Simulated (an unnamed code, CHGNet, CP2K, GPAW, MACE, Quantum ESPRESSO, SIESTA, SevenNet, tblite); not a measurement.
# Quantum ESPRESSO on the unslipped end of a generalised stacking fault on (110) of a KCl-RbCl solid solution (80 atoms): settings compared

How far do other settings of Quantum ESPRESSO move the forces in the unslipped end of a generalised stacking fault on (110) of a KCl-RbCl solid solution (80 atoms)? One run of the same program serves as the yardstick.

Calculated with Quantum ESPRESSO 7.5; the method is named at each step.

## (1) Set-up

The cell holds 80 atoms: 13 Rb, 40 Cl and 27 K. Its edges and angles: a = 7.339 Å, b = 10.379 Å, c = 26.049 Å, α = 90.0°, β = 90.0°, γ = 90.0°. CsCl-type KCl lattice (a = 3.6697 Å, the value set for the mixture), cell with z along [110], 2 x 2 x 5 periods; the third cell vector is tilted by 0.000 of [001] and lengthened by 0.1 Å, so the stacking has no slip; displaced by a Gaussian of 0.01 Å; 13 of 40 K sites given to Rb at random (lattice constant by Vegard's rule between KCl and RbCl). Then every atom was moved at random, 0.03 Å r.m.s. a Cartesian component. The structure's axis is c.

The yardstick, on the same geometry:

- method: Kohn-Sham DFT, PBE, SSSP efficiency 1.3.0 pseudopotentials, plane waves (Quantum ESPRESSO 7.5); sssp-pbe-1.3.0-efficiency, cutoffs 45/360 Ry, Γ point
- r.m.s. force component: 0.1329 eV/Å
- longest force: 0.5355 eV/Å
- pressure: 5.386 GPa
- gap (highest filled to lowest empty level): 5.506 eV
- time: 11 min on 4 MPI ranks of Arm Neoverse V1, shared host
- CPU time: 44 min

## (2) PBE, gbrv-1.5, 40/200 Ry

Method: Kohn-Sham DFT, PBE, GBRV 1.5 ultrasoft pseudopotentials, plane waves.

File pw.in:

```
&control
  calculation = 'scf'
  pseudo_dir = './pseudo'
  outdir = './tmp'
  disk_io = 'none'
  tprnfor = .true.
  tstress = .true.
/
&system
  ibrav = 0
  nat = 80
  ntyp = 3
  ecutwfc = 40
  ecutrho = 200
  nosym = .true.
  occupations = 'smearing'
  smearing = 'fd'
  degauss = 0.003675
/
&electrons
  conv_thr = 4.0e-07
  electron_maxstep = 100
  mixing_beta = 0.2
  mixing_mode = 'local-TF'
  diagonalization = 'david'
/
ATOMIC_SPECIES
Rb 85.468 Rb.upf
Cl 35.450 Cl.upf
K 39.098 K.upf
CELL_PARAMETERS angstrom
7.33940 0.00000 0.00000
0.00000 10.37948 0.00000
0.00000 0.00000 26.04870
ATOMIC_POSITIONS crystal
Rb 0.00891 0.00144 0.99525
Cl 0.25029 0.00235 0.09832
K 0.49689 0.00234 0.99422
Cl 0.75422 0.99896 0.10024
K 0.99751 0.50130 0.99457
Cl 0.24407 0.49724 0.09801
K 0.48678 0.50033 0.99545
Cl 0.75187 0.49703 0.09887
K 0.99884 0.24820 0.09803
Cl 0.25577 0.24764 0.19917
Rb 0.50178 0.24933 0.10085
Cl 0.74989 0.24531 0.19777
K 0.99555 0.99889 0.19860
Cl 0.24929 0.00519 0.29729
Rb 0.50289 0.00145 0.19986
Cl 0.74616 0.99932 0.29859
K 0.00265 0.74623 0.10231
Cl 0.24690 0.75187 0.20035
K 0.50055 0.75703 0.09943
Cl 0.75402 0.75407 0.19954
K 0.99892 0.50560 0.19889
Cl 0.25327 0.50217 0.29930
K 0.49982 0.50413 0.19785
Cl 0.75661 0.50121 0.30148
K 0.99768 0.24435 0.30212
Cl 0.25364 0.25515 0.39737
K 0.50938 0.25197 0.29976
Cl 0.74559 0.25389 0.39940
Rb 0.99541 0.99539 0.39800
Cl 0.25389 0.00687 0.49807
Rb 0.49225 0.00199 0.39857
Cl 0.75003 0.99776 0.49759
K 0.99552 0.75258 0.29833
Cl 0.23855 0.75122 0.39851
Rb 0.50346 0.74355 0.29953
Cl 0.75308 0.75197 0.39739
K 0.00588 0.50267 0.39928
Cl 0.24399 0.50208 0.49646
K 0.50597 0.49787 0.39910
Cl 0.74518 0.49618 0.49619
Rb 0.99406 0.24918 0.49824
Cl 0.25482 0.24756 0.59815
K 0.49778 0.25455 0.49664
Cl 0.74950 0.25355 0.59647
K 0.00661 0.99113 0.59758
Cl 0.25074 0.00183 0.69787
K 0.49420 0.00427 0.59727
Cl 0.75111 0.99972 0.69737
K 0.99476 0.74883 0.49836
Cl 0.25485 0.75021 0.59693
K 0.50106 0.75081 0.49869
Cl 0.75289 0.75006 0.59904
K 0.99473 0.49591 0.59630
Cl 0.24807 0.49776 0.69521
Rb 0.50280 0.49942 0.59634
Cl 0.75693 0.50166 0.69697
[... 20 atom lines left out ...]
K 0.99608 0.75138 0.89555
Cl 0.25071 0.75200 0.99531
Rb 0.50573 0.74768 0.89505
Cl 0.75102 0.74888 0.99293
K_POINTS gamma
```

The run is started by

```console
OMP_NUM_THREADS=1 mpirun -np 4 pw.x -in pw.in > output.txt
```

Output:

```text
Program PWSCF
     gamma-point specific algorithms are used
     one sub-group per band group will be used
     scalapack distributed-memory algorithm (size of sub-group:  2*  2 procs)
     Parallelization info
     sticks:   dense  smooth     PW     G-vecs:    dense   smooth      PW
     Min        1085     865    215               159898   114422   14285
     Max        1086     868    218               159902   114435   14294
     Sum        4343    3465    865               639603   457715   57155
     bravais-lattice index     =            0
     lattice parameter (alat)  =      13.8695  a.u.
     unit-cell volume          =   13391.1788 (a.u.)^3
     number of atoms/cell      =           80
     number of atomic types    =            3
     number of electrons       =       640.00
     number of Kohn-Sham states=          384
     kinetic-energy cutoff     =      40.0000  Ry
     charge density cutoff     =     200.0000  Ry
     scf convergence threshold =      4.0E-07
     mixing beta               =       0.2000
     number of iterations used =            8  local-TF  mixing
     Exchange-correlation=  SLA  PW   PBX  PBC
                           (   1   4   3   4   0   0   0)
     crystal axes: (cart. coord. in units of alat)
               a(1) = (   1.000000   0.000000   0.000000 )
               a(2) = (   0.000000   1.414214   0.000000 )
               a(3) = (   0.000000   0.000000   3.549159 )
     reciprocal axes: (cart. coord. in units 2 pi/alat)
               b(1) = (  1.000000  0.000000  0.000000 )
               b(2) = (  0.000000  0.707107  0.000000 )
               b(3) = (  0.000000  0.000000  0.281757 )
     PseudoPot. # 1 for Rb:
     Pseudo is Ultrasoft + core correction, Zval =  9.0
     PseudoPot. # 2 for Cl:
     Pseudo is Ultrasoft + core correction, Zval =  7.0
     PseudoPot. # 3 for K :
     Pseudo is Ultrasoft + core correction, Zval =  9.0
     atomic species   valence    mass     pseudopotential
     Rb                9.00    85.46800     Rb( 1.00)
     Cl                7.00    35.45000     Cl( 1.00)
     K                 9.00    39.09800     K ( 1.00)
     No symmetry found
   Cartesian axes
     number of k points=     1  Fermi-Dirac smearing, width (Ry)=  0.0037
                       cart. coord. in units 2pi/alat
        k(    1) = (   0.0000000   0.0000000   0.0000000), wk =   2.0000000
     Dense  grid:   319802 G-vectors     FFT dimensions: (  64,  90, 225)
     Smooth grid:   228858 G-vectors     FFT dimensions: (  60,  80, 200)
     Initial potential from superposition of free atoms
     starting charge     619.8358, renormalised to     640.0000
     negative rho (up, down):  1.591E+00 0.000E+00
     Starting wfcs are  506 randomized atomic wfcs
     Self-consistent Calculation
     iteration #  1     ecut=    40.00 Ry     beta= 0.20
     Threshold (ethr) on eigenvalues was too large:
     Diagonalizing with lowered threshold
     negative rho (up, down):  1.574E+00 0.000E+00
     total energy              =   -3573.15246511 Ry
     estimated scf accuracy    <       4.03887699 Ry
     iteration #  2     ecut=    40.00 Ry     beta= 0.20
     negative rho (up, down):  1.454E+00 0.000E+00
     total energy              =   -3571.04560186 Ry
     estimated scf accuracy    <       3.20211240 Ry
     iteration #  3     ecut=    40.00 Ry     beta= 0.20
     negative rho (up, down):  1.464E+00 0.000E+00
     total energy              =   -3571.76313773 Ry
     estimated scf accuracy    <       0.20807427 Ry
     iteration #  4     ecut=    40.00 Ry     beta= 0.20
     c_bands:  3 eigenvalues not converged
     negative rho (up, down):  1.571E+00 0.000E+00
     total energy              =   -3571.93076899 Ry
     estimated scf accuracy    <       0.18155009 Ry
     iteration #  5     ecut=    40.00 Ry     beta= 0.20
     negative rho (up, down):  1.528E+00 0.000E+00
     total energy              =   -3571.75239754 Ry
     estimated scf accuracy    <       0.42914203 Ry
     iteration #  6     ecut=    40.00 Ry     beta= 0.20
[...]
total energy              =   -3571.83508758 Ry
     estimated scf accuracy    <       0.00216727 Ry
[...]
total energy              =   -3571.83733739 Ry
[...]
iteration # 27     ecut=    40.00 Ry     beta= 0.20
[...]
total energy              =   -3571.83733750 Ry
     estimated scf accuracy    <       0.00000072 Ry
     iteration # 28     ecut=    40.00 Ry     beta= 0.20
[...]
total energy              =   -3571.83733766 Ry
     estimated scf accuracy    <       0.00000048 Ry
     iteration # 29     ecut=    40.00 Ry     beta= 0.20
     negative rho (up, down):  1.524E+00 0.000E+00
     End of self-consistent calculation
          k = 0.0000 0.0000 0.0000 ( 28578 PWs)   bands (ev):
   -24.2458 -24.2240 -24.2107 -24.1820 -24.1690 -24.1612 -24.1432 -24.1312
   -24.1172 -24.1109 -24.1018 -24.0942 -24.0926 -24.0875 -24.0755 -24.0721
   -24.0634 -24.0629 -24.0567 -24.0412 -24.0375 -24.0354 -24.0218 -24.0120
   -24.0067 -23.9797 -23.9758 -20.5388 -20.5242 -20.4803 -20.4543 -20.4386
   -20.4307 -20.4128 -20.4123 -20.3794 -20.3777 -20.3632 -20.3581 -20.3312
    -9.2781  -9.2709  -9.2554  -9.2367  -9.2145  -9.1738  -9.1630  -9.1550
[...]
11.3727  11.4913  11.5021  11.5312  11.5439  11.5569  11.5649  11.5848
    11.5937  11.6140  11.6257  11.6353  11.6651  11.6748  11.7229  11.7350
    11.7762  11.7885  11.8130  11.8870  11.9024  11.9171  11.9283  11.9401
     the Fermi energy is     7.7919 ev
!    total energy              =   -3571.83733759 Ry
     estimated scf accuracy    <       0.00000019 Ry
     smearing contrib. (-TS)   =      -0.00000000 Ry
     internal energy E=F+TS    =   -3571.83733759 Ry
     The total energy is F=E-TS. E is the sum of the following terms:
     one-electron contribution =    -649.08817050 Ry
     hartree contribution      =     580.01512053 Ry
     xc contribution           =    -799.33835394 Ry
     ewald contribution        =   -2703.42593367 Ry
     convergence has been achieved in  29 iterations
     negative rho (up, down):  1.524E+00 0.000E+00
     Forces acting on atoms (cartesian axes, Ry/au):
     atom    1 type  1   force =    -0.00785493   -0.00185693    0.00429627
     atom    2 type  2   force =    -0.00275425   -0.00741744   -0.00284015
     atom    3 type  3   force =     0.00466231   -0.00070004    0.00353039
     atom    4 type  2   force =     0.00266432   -0.00683980   -0.00936185
     atom    5 type  3   force =    -0.00177488   -0.00005856    0.00573112
     atom    6 type  2   force =     0.00123648    0.00840480   -0.00036824
[...]
atom   78 type  2   force =     0.00080482   -0.00696376    0.00862237
     atom   79 type  1   force =    -0.00644910    0.00073514    0.00211272
     atom   80 type  2   force =    -0.00013816   -0.00221101    0.01564205
     Total force =     0.079502     Total SCF correction =     0.001352
     Computing stress (Cartesian axis) and pressure
     negative rho (up, down):  1.524E+00 0.000E+00
          total   stress  (Ry/bohr**3)                   (kbar)     P=       49.31
   0.00044551   0.00000025   0.00000153           65.54        0.04        0.22
   0.00000025   0.00029325  -0.00000047            0.04       43.14       -0.07
   0.00000153  -0.00000047   0.00026687            0.22       -0.07       39.26
     Message from routine punch:
     Nothing written, as per user request (disk_io='none')
```

The job ended after 7.6 min (4 MPI ranks of Arm Neoverse V1, shared host; peak memory 2.7 GiB).

Banners, paths, timers and routine set-up lines are dropped from the logs unmarked, and long logs keep their key lines alone; longer cuts are marked.

Compared with the plane-wave run:

```yaml
r_m_s_force_component: 0.132 eV/Å
r_m_s_difference_of_force_components: 1.904 meV/Å
longest_difference_of_force_vectors: 6.182 meV/Å
force_difference_over_r_m_s_force: 1.433 %
slope_of_forces_against_the_reference_s: 0.9927
correlation_of_force_components: 0.9999
spacing_of_highest_filled_and_lowest_empty_level: 5.506 eV
gap_difference: -0.0002 eV
pressure: 4.931 GPa
pressure_difference: -0.4547 GPa
```

Length of the force difference by element (eV/Å):

```
element  atoms    mean    most
     Cl     40  0.0038  0.0062
      K     27  0.0026  0.0048
     Rb     13  0.0014  0.0027
```

Levels nearest the highest filled one (eV from it): -0.19, -0.17, -0.16, -0.14, -0.14, -0.11, -0.11, -0.08, -0.08, -0.07, -0.06, 0.00, 5.51, 5.98, 6.08, 6.16, 6.17, 6.20, 6.25, 6.29, 6.33, 6.35, 6.44, 6.50.

Local excerpt of 9 atoms (numbers count through the whole input) about Cl12, which bears the longest force; x, y, z are measured from there.

```csv
atom,x,y,z,distance (Å),bonds,Fx,Fy,Fz (eV/Å)
Cl12,0.00,0.00,0.00,0.00,8,0.322,0.330,0.263
Rb11,-1.82,0.04,-2.52,3.11,8,-0.030,0.014,-0.290
Rb15,-1.81,-2.53,0.05,3.11,8,-0.135,-0.060,-0.064
K13,1.80,-2.56,0.02,3.13,8,0.133,0.124,0.009
K9,1.83,0.03,-2.60,3.18,8,0.030,0.036,-0.011
K27,-1.77,0.07,2.66,3.19,8,-0.137,0.044,-0.114
K23,-1.84,2.69,0.00,3.25,8,-0.008,-0.105,0.024
K21,1.83,2.70,0.03,3.26,8,0.033,-0.237,0.063
K25,1.82,-0.01,2.72,3.27,8,0.087,0.149,-0.197
```

Forces lie 1.4 % from the reference's, at 0.70 times its CPU time.

## (3) Summary of results

```yaml
force_difference_from_the_reference: QE PBE, gbrv-1.5, 40/200 Ry, 1.4 %
its_cpu_time: 31 min
```

PBE on plane waves or a grid with other potentials, cutoffs or grids differs from the reference by 1.4 % (QE PBE, gbrv-1.5, 40/200 Ry) of the r.m.s. force; this holds the reference's own error, so differences of a few per cent don't tell which side is nearer the exact PBE result. PBE gaps agree with the reference's 5.51 eV within 0.001 eV. These are spacings on the run's k-points, which needn't hold the band edges. The reference's pressure holds the uncorrected Pulay stress of its 45 Ry basis, so small pressure differences, and their order, may be the reference's own error. The host structure and its lattice constant were typed by rule, without a check against the phase diagram. The reference's pressure of 5.4 GPa says that the cell would expand at this level of theory. The electronic-structure runs sample only Γ, in a cell whose shortest periodic width is 7 Å.

[Also dropped from logs without a mark: logging warnings of Python, and SIESTA's first energy breakdown and zero terms.]

[Logs are printed without paths, hosts, clocks, repeated set-up lines and the standing remarks that a program may print on its own settings, such as how far it seeks lower states.]

[Hosts, paths, dates, database ids (printed as entryN), source tags and the programs' standing remarks are cut or masked in the printed files.]
